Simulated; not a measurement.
# Photoemission of Ge(111) with Li, part 2 of 6

What would XPS and angle-resolved spectra of Ge(111) with Li look like?

DFT, PBE, plane-wave PAW, default files, scalar-relativistic (the session's first sound run).

So far, work function, upper face (eV): step 2 (relaxation) 2.71.

### Step 3. Layer-resolved bands, DOS and potential

The main run: bands along the zone's path, each state's share in the top and middle regions, the DOS and the planar potential. The cell holds 4 small cells, so the bands are unfolded.

input.yaml reads:

```yaml
crystal:
  lattice:
    - [8.004448763, 0.0, 0.0]
    - [4.0022243815, 6.9320559721, 0.0]
    - [0.0, 0.0, 25.3325556781]
  atoms:
    - { symbol: Li, position: [0.0, 0.0, 0.7354860879] }
    - { symbol: Li, position: [0.5, 0.0, 0.7354860879] }
    - { symbol: Li, position: [0.0, 0.5, 0.7354860879] }
    - { symbol: Li, position: [0.5, 0.5, 0.7354860879] }
    - { symbol: Ge, position: [0.0, 0.0, 0.6354707829] }
    - { symbol: Ge, position: [0.5, 0.0, 0.6354707829] }
    - { symbol: Ge, position: [0.0, 0.5, 0.6354707829] }
    - { symbol: Ge, position: [0.5, 0.5, 0.6354707829] }
    - { symbol: Ge, position: [0.8333333333, 0.3333333333, 0.6000557892] }
    - { symbol: Ge, position: [0.3333333333, 0.3333333333, 0.6000557892] }
    - { symbol: Ge, position: [0.8333333333, 0.8333333333, 0.6000557892] }
    - { symbol: Ge, position: [0.3333333333, 0.8333333333, 0.6000557892] }
    - { symbol: Ge, position: [0.8333333333, 0.3333333333, 0.5016753968] }
    - { symbol: Ge, position: [0.3333333333, 0.3333333333, 0.5016753968] }
    - { symbol: Ge, position: [0.8333333333, 0.8333333333, 0.5016753968] }
    - { symbol: Ge, position: [0.3333333333, 0.8333333333, 0.5016753968] }
    - { symbol: Ge, position: [0.1666666667, 0.1666666667, 0.4675230593] }
    - { symbol: Ge, position: [0.6666666667, 0.1666666667, 0.4675230593] }
    - { symbol: Ge, position: [0.1666666667, 0.6666666667, 0.4675230593] }
    - { symbol: Ge, position: [0.6666666667, 0.6666666667, 0.4675230593] }
    - { symbol: Ge, position: [0.1666666667, 0.1666666667, 0.369759402] }
    - { symbol: Ge, position: [0.6666666667, 0.1666666667, 0.369759402] }
    - { symbol: Ge, position: [0.1666666667, 0.6666666667, 0.369759402] }
    - { symbol: Ge, position: [0.6666666667, 0.6666666667, 0.369759402] }
    - { symbol: Ge, position: [0.0, 0.0, 0.337510361] }
    - { symbol: Ge, position: [0.5, 0.0, 0.337510361] }
    - { symbol: Ge, position: [0.0, 0.5, 0.337510361] }
    - { symbol: Ge, position: [0.5, 0.5, 0.337510361] }
    - { symbol: H, position: [0.0, 0.0, 0.276324272] }
    - { symbol: H, position: [0.5, 0.0, 0.276324272] }
    - { symbol: H, position: [0.0, 0.5, 0.276324272] }
    - { symbol: H, position: [0.5, 0.5, 0.276324272] }
kpoints:
  mp_grid: { grid: [3, 3, 1] }
scf:
  occupations: { method: fermi_dirac, width: 0.02 }
  n_extra_bands: 42
hamiltonian:
  xc: pbe
  pseudopotentials: { kind: paw }
output:
  forces: true
  write_potential: true
  volumetric_format: []
  dos:
    projected:
      site_lists:
        adsorbate: [0, 1, 2, 3]
        layer_1: [4, 5, 6, 7]
        layer_2: [8, 9, 10, 11]
        layer_3: [12, 13, 14, 15]
        middle: [16, 17, 18, 19]
        other_layers: [20, 21, 22, 23, 24, 25, 26, 27, 28, 29, 30, 31]
    de: 0.05
    e_range: [-30, 12]
    method: { smearing: { sigma: 0.12, scheme: gaussian } }
  eigenstates:
    kpoints:
      - [0.33333333, -0.33333333, 0.0]
      - [0.25, -0.375, 0.0]
      - [0.16666667, -0.41666667, 0.0]
      - [0.08333333, -0.45833333, 0.0]
      - [0.0, 0.5, 0.0]
      - [-0.08333333, 0.45833333, 0.0]
      # [... 29 more points ...]
      - [0.25, 0.5, 0.0]
      - [0.29166667, -0.41666667, 0.0]
    e_range: [-8.0, 6.0]
    unfold:
      supercell_matrix: [[2, 0, 0], [0, 2, 0], [0, 0, 1]]
      layers:
        axis: 3
        edges: [0.118425, 0.388567, 0.388667, 0.61766, 0.61776, 0.893383]
efield:
  axis: 3
  dipole_correction: true
```

Started as:

```
$ dft run input.yaml --threads 4 --pin off --max-ram 22528MiB --backend cpu --events-out ev --progress --plain --runs-dir out
```

Numbers of over 12 decimals in the logs are rounded to 6 here.

What it wrote:

```text
[...]
Crystal: 32 atoms, lattice volume = 1405.635 Å³
Basis set: ecut = 420 eV, 27559 PW (Γ), exchange–correlation on 108×108×360 points (8 copies of the dense FFT grid, shifted against one another)
Bands: 218, of which v1, the nominal top of the filled ones, is band 176 counted from 1 (175 counted from 0)
Symmetry: 24 space group operations
[...]
k-points: 3 of 9 (time reversal used)
[...]
SCF iter   1: F=—  HF=-103957.534118 eV  |F-HF|=—  |Δ(HF+E_count)|=         —  Δρ=2.44e-3  dr2=1.36e0  ethr=1.77e-3  p=0.698 e·Å  D=8.99e-2 V/Å  ΔV_dip=-2.28 eV  dr2_dipole=4.58e-1  V_vac-E_F(+/−)=2.41/4.68 eV  ⟨swp⟩=6.0  Hψ=2412  notcnv=0  defer=26
[...]
SCF iter  11: F=-103957.431648 eV  HF=-103957.431648 eV  |F-HF|=3.03e-8  |Δ(HF+E_count)|=   1.50e-7  Δρ=1.02e-6  dr2=2.40e-8  ethr=2.84e-11  p=0.547 e·Å  D=7.05e-2 V/Å  ΔV_dip=-1.78 eV  dr2_dipole=4.56e-9  V_vac-E_F(+/−)=2.71/4.50 eV  ⟨swp⟩=16.3  Hψ=4795  notcnv=0
[...]
SCF 1 converged in 11 iterations: F = -103957.431648 eV  dr2 = 2.40e-8
[...]
NSCF: frozen V_eff on 37 k-points
efield: sawtooth ramp at fractional position 0.9559 (kept from the solve that this one continues, or follows in the run), width 0.1000; the density the first Hamiltonian is built on has a dipole p = 0.547 e·Å; the dipole correction subtracts the counter field D = 7.05e-2 V/Å, which shifts the + side's vacuum level by -1.78 eV against the − side's; the planar-averaged density in the ramp window peaks in size at 7.9e-5 e/Å³
[...]
SCF converged after 11 iterations
Free energy (F): -103957.431648 eV
[...]
Internal energy: -103957.419263 eV  (E = F + TS)
E sigma→0 (E₀):  -103957.425456 eV
Entropy (-TS):   -0.012385 eV (-0.387 meV/atom)
Fermi energy:    1.298856 eV
Dipole field:    D = 0.070492 V/Å  (p = 0.547585 e·Å, saw-weighted, corrected)
Work function:   Φ+ = 2.7109 eV (in doubt: plateau slope 1.1e-2 eV/Å)   Φ− = 4.4985 eV
[...]
--- Forces (eV/Å), atoms counted from 1 ---
  atom   1  Li    -0.00000000     0.00000000     0.00179393
  atom   2  Li    -0.00000000     0.00000000     0.00179393
  atom   3  Li    -0.00000000     0.00000000     0.00179393
  atom   4  Li    -0.00000000     0.00000000     0.00179393
  atom   5  Ge     0.00000000    -0.00000000    -0.00171029
  atom   6  Ge     0.00000000    -0.00000000    -0.00171029
  atom   7  Ge     0.00000000    -0.00000000    -0.00171029
  atom   8  Ge     0.00000000    -0.00000000    -0.00171029
  atom   9  Ge    -0.00000000     0.00000000     0.00660833
  atom  10  Ge    -0.00000000     0.00000000     0.00660833
  atom  11  Ge    -0.00000000     0.00000000     0.00660833
  atom  12  Ge    -0.00000000     0.00000000     0.00660833
  atom  13  Ge    -0.00000000    -0.00000000    -0.00530901
  atom  14  Ge    -0.00000000    -0.00000000    -0.00530901
  atom  15  Ge    -0.00000000    -0.00000000    -0.00530901
  atom  16  Ge    -0.00000000    -0.00000000    -0.00530901
  atom  17  Ge     0.00000000     0.00000000     0.00199707
  atom  18  Ge    -0.00000000     0.00000000     0.00199707
  atom  19  Ge     0.00000000     0.00000000     0.00199707
  atom  20  Ge     0.00000000     0.00000000     0.00199707
  atom  21  Ge    -0.00000000    -0.00000000     0.01127747
  atom  22  Ge     0.00000000    -0.00000000     0.01127747
  atom  23  Ge     0.00000000    -0.00000000     0.01127747
  atom  24  Ge    -0.00000000    -0.00000000     0.01127747
  atom  25  Ge     0.00000000     0.00000000     0.10299044
  atom  26  Ge    -0.00000000     0.00000000     0.10299044
  atom  27  Ge     0.00000000     0.00000000     0.10299044
  atom  28  Ge    -0.00000000     0.00000000     0.10299044
  atom  29  H     -0.00000000     0.00000000    -0.11773211
  atom  30  H     -0.00000000     0.00000000    -0.11773211
  atom  31  H     -0.00000000     0.00000000    -0.11773211
  atom  32  H     -0.00000000     0.00000000    -0.11773211
  max |Σ_I F_I| component: 3.37e-4 eV/Å
--- Band table (eV) ---
  k-point 0: bands = [... 172 lower, 1.1225, 1.1227, 1.1227, 1.6485, 1.6485, 1.9238, 1.9238, 1.9238, ... 38 higher]
  k-point 1: bands = [... 172 lower, 0.5600, 0.5600, 0.6044, 1.1675, 1.3308, 1.5274, 2.0910, 2.0910, ... 38 higher]
  k-point 2: bands = [... 172 lower, 0.4777, 0.6374, 0.6374, 0.6374, 1.5629, 1.5629, 1.5629, 2.8733, ... 38 higher]
```

Wall time 14 min (4 threads of Arm Neoverse V1, shared host); peak memory 10 GiB.

This step gave:

| Item | Value |
| --- | --- |
| Fermi energy | 1.299 eV |
| zero of energy | Fermi level |
| share of occupied states in no projected shell | 0.0025 of the occupied states in the window |
| DOS at the Fermi level | 8.384 states/eV/cell |
| work function, upper face | 2.712 eV |

A(k,E), total over k along the path and E. Zero: Fermi level.

Ten even steps from '0' (0.07 eV⁻¹) to '9' (5.55 eV⁻¹), each cell a mean:
```
222368644679998887656543455422
001345764568888742232222335410
666555688755654334532100024356
544444467843333553122222355555
122211000263015656545556874321
420000000014453001234555300124
002210000001430000000012222100
000012222235653211122211000000
000000011357886443210000000000
222222236667666655554433222222
000000254454235543333333310000
222235653420001333444333333222
333355213200000132112445554333
234653232122222113222222346532
554322222100000121211000112455
332110020000000002112222222233
000000200000000000100000000000
000002012222222221020000000000
000021210000000001212000000000
001211000000000000012210000000
122211222222222222211234443321
432121000000000000012111112234
```
Columns: k along the path (Å⁻¹) from 0 to 2.48; rows upwards: E (eV) from -7.7 to 4.47.

A(k,E), top over k along the path and E. Zero: Fermi level.

Ten even steps from '_' (0.01 eV⁻¹) to '@' (1.91 eV⁻¹), each cell a mean:
```
::----==++%%**--::::--++**++============**++------==++----::
__..::==**====++------========--::..::--::::::::--==**++..__
%%%%%%##**++==--====::::::::::::::==**++--..______::::--##%%
++++++==----==++++++==------======::..::--====--==--==++**++
--++==::....______..==::__..----::------==****##%%%%##**++--
@@**::________________::====..______..::::--====::....--**@@
__::++**--______________....______________..::--==++**==..__
______..==**++==--::--==++++==--::::--++**++==--::..________
__________......::==++++****++==++++--::..__________________
====----------++##++==--..::==++++****++++====--------======
____________::--..--++++++++++==::....::::::::::::..________
........::----::::::..________..::::::::..........::::......
......::--::____..______________....____....::::::::::......
__..::--::......__....::::::::..__..................--::..__
--::..__________....____________..____________________..::--
______________..__________________..________________________
____________..______________________..______________________
__________..____....................__..____________________
________..__..______________________..__..__________________
____........____________________________......______________
........__________________________________..::::::::::::..__
::....______________________________________________......::
```
Columns: k along the path (Å⁻¹) from 0 to 2.48; rows upwards: E (eV) from -7.7 to 4.47.

A(k,E), middle over k along the path and E. Zero: Fermi level.

Ten even steps from '_' (0.03 eV⁻¹) to '@' (2.67 eV⁻¹), each cell a mean:
```
........++++==--::--++%%@@@@##****++==------------====--....
____..::::==**++====++******##**--........::::::::------____
======----==++%%%%**++++**++==--::----::..________..==--====
==------======++**##--......::--==::..::::......::++========
__..::::....______..**::__..++**++++++++==++==++##++::....__
..__________________..++==++--____..::--==++++++--______....
______________________..==--__________________..____________
____________........--++##**==::..__________________________
________________..==++**####++====--..______________________
::::::::::::::--++++**########++====++++++==----::::::::::::
____________--++====++--..::==++==--::::----------..________
----------++##++--==::______..----==++++==------------------
====--==**++::..--::__________..--::....--==********========
::--++##++==----....::::::::::::..::::::------====++##++--::
====--::........::..__________..::......____________::--====
--::::..______--..________________::..__....________....::--
____________::______________________::..____________________
__________::__..::::::::::::::::::..__::____________________
________::..::..__________________..::..::..________________
____..--....__________________________..::::..______________
::----::....::::::::::::::::::::::::::....::==++++++====--::
++--::..::::__________________________..::..........::--==++
```
Columns: k along the path (Å⁻¹) from 0 to 2.48; rows upwards: E (eV) from -7.7 to 4.47.

A(k,E), bottom over k along the path and E. Zero: Fermi level.

Ten even steps from '_' (0.01 eV⁻¹) to '@' (1.79 eV⁻¹), each cell a mean:
```
--::::::++======++**##%%%%%%%%##****++==++==------==++==----
____..::--++**----==**@@@@@@@@%%++::::::..::::::::::::::____
----------==**%%##++++++**++==::::::::....________..--::----
--::::::::::----****..______..::::..__........__..--==------
____......________::++::____==++****++----------++++..______
____________________..==--==--____..::--====++++--__________
______________________::==--________________________________
____________________..::--::....____________________________
__________________..==**%%##==--....________________________
____________....--++++##**##**====--::::........____________
____________..--++--==--..::==------------::......__________
......::::--**++::----______..==::::======----------........
........==++--..====__________::==..__..::--========--......
----==++++::::==--....::::::....::==::::..........--++==----
######++--==++--....____________..::==--........::::--**####
++======--::__..__________________....::==++++++++++======++
____________________________________________________________
______________..::::::::::::::::::..________________________
__________..::..__________________..::..____________________
________..::__________________________..::__________________
____..::....::--::::::::::::::::::----::..::::::::::....____
--::::..::::__________________________..--::........::::----
```
Columns: k along the path (Å⁻¹) from 0 to 2.48; rows upwards: E (eV) from -7.7 to 4.47.

Peaks of A(k,E) at the labelled points: for each region the eleven nearest the zero at most, each over 6 % of that point's highest, less those above the energy where the solved bands run out; weight and spread sum the levels within three half widths or 0.3 eV, so near peaks share levels. Peaks of the spectral function, the first 40 of 122 rows:

```csv
point,weight on,E (eV),A (1/eV),weight near the peak,rms spread of levels (eV)
K,total,-7.28,4.402,2,0.073
K,total,-4.02,3.833,2,0.121
K,total,-3.78,4.031,2,0.121
K,total,-3.44,4.235,2,0.1
K,total,-3.26,4.076,2,0.1
K,total,-2.18,6.296,2,0.014
K,total,-0.82,3.258,1,0
K,total,1.6,5.978,2,0.029
K,total,2.86,7.035,4,0.161
K,total,3.14,4.147,2,0.124
K,top,-7.26,0.887,0.261,0.006
K,top,-3.44,1.416,0.451,0.036
K,top,-2.18,1.106,0.344,0.012
K,top,-0.82,1.823,0.566,0
K,top,1.6,4.627,1.562,0.029
K,top,2.88,3.38,1.675,0.143
K,top,3.14,1.74,1.053,0.12
K,middle,-7.28,2.965,1.287,0.072
K,middle,-4.02,2.071,0.764,0.1
K,middle,-3.8,1.016,0.764,0.1
K,middle,-3.44,2.147,1.011,0.099
K,middle,-3.26,1.961,1.011,0.099
K,middle,-2.18,4.062,1.297,0.014
K,middle,-0.82,1.397,0.427,0
K,middle,1.6,1.144,0.374,0.028
K,middle,2.84,2.601,1.133,0.077
K,middle,3.14,1.621,0.659,0.12
K,bottom,-7.4,1.436,0.451,0.011
K,bottom,-4.02,1.675,1.212,0.114
K,bottom,-3.78,2.847,1.212,0.114
K,bottom,-3.24,1.752,0.536,0.043
K,bottom,-2.2,1.16,0.359,0.011
K,bottom,1.6,0.205,0.063,0.029
K,bottom,2.74,1.341,0.578,0.075
K,bottom,3.14,0.773,0.281,0.114
K,bottom,4.52,1.802,0.633,0.038
Γ,total,-3.04,3.242,1,0
Γ,total,-1.24,3.527,1,0
Γ,total,-0.68,6.923,2,0
Γ,total,-0.18,10.11,3,0
```

[end of part 2 of 6]

[Logs are printed without paths, hosts, clocks, repeated set-up lines and the standing remarks that a program may print on its own settings, such as how far it seeks lower states.]

[Hosts, paths, dates, database ids (printed as entryN), source tags and the programs' standing remarks are cut or masked in the printed files.]

[Maps of the electrostatic potential energy from the program leave out the sawtooth potential of an applied field or a dipole correction, so their vacuum need not be flat; work functions include it.]
